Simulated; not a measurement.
Entries from a set of simulations; values are calculated unless marked as measured. Some values are withheld and marked by numbers in brackets.

```json
{"subject": "Nb wire along [100], 24 atoms a period: bands along the axis", "lattice_ang": [[16.73, 0.0, 0.0], [0.0, 16.73, 0.0], [0.0, 0.0, 3.2294]], "atoms": [["Nb", 0.2117, 0.2979, 0.0], ["Nb", 0.2119, 0.5, 0.0], ["Nb", 0.2117, 0.7021, 0.0], ["Nb", 0.4007, 0.3015, 0.0], ["Nb", 0.3995, 0.5, 0.0], ["Nb", 0.4007, 0.6985, 0.0], ["Nb", 0.5993, 0.3015, 0.0], ["Nb", 0.6005, 0.5, 0.0], ["Nb", 0.5993, 0.6985, 0.0], ["Nb", 0.7883, 0.2979, 0.0], ["Nb", 0.7881, 0.5, 0.0], ["Nb", 0.7883, 0.7021, 0.0], ["Nb", 0.2979, 0.2117, 0.5], ["Nb", 0.3015, 0.4007, 0.5], ["Nb", 0.3015, 0.5993, 0.5], ["Nb", 0.2979, 0.7883, 0.5], ["Nb", 0.5, 0.2119, 0.5], ["Nb", 0.5, 0.3995, 0.5], ["Nb", 0.5, 0.6005, 0.5], ["Nb", 0.5, 0.7881, 0.5], ["Nb", 0.7021, 0.2117, 0.5], ["Nb", 0.6985, 0.4007, 0.5], ["Nb", 0.6985, 0.5993, 0.5], ["Nb", 0.7021, 0.7883, 0.5]], "method": "DFT PBE, plane waves, PAW; relaxation of a wire's period; PAW set soft_1 (and 1 further level or step)", "program": "unnamed code", "settings_of_one_run": "cutoff 420 eV, 1×1×25 k-mesh, Fermi-Dirac occupations, smearing width 0.05 eV, PAW set soft 1", "cost": "2 runs, 9.7 min in all on 4 threads of Intel Xeon Platinum 8375C at 2.90GHz (Ice Lake), shared host (the runs of this entry)", "notes": "Values taken over the cell’s volume include its vacuum.", "results": {"cell_length_pbe": "3.229 Å", "ballistic_conductance_by_band_crossings_a_lower_bound_pbe": "[1]"}}
```

Q: Give the missing entries.

[1] ballistic conductance by band crossings, a lower bound, PBE (Nb wire along [100], 24 atoms a period): 20 G₀. Under PBE the cell's length is 3.23 Å, and the bands cross the Fermi level 20 times between Γ and Z, which gives a perfect wire at least 20 G₀ (opposite crossings within one step of the path cancel in such a count).

[Logs are printed without paths, hosts, clocks, repeated set-up lines and the standing remarks that a program may print on its own settings, such as how far it seeks lower states.]

[Hosts, paths, dates, database ids (printed as entryN), source tags and the programs' standing remarks are cut or masked in the printed files.]
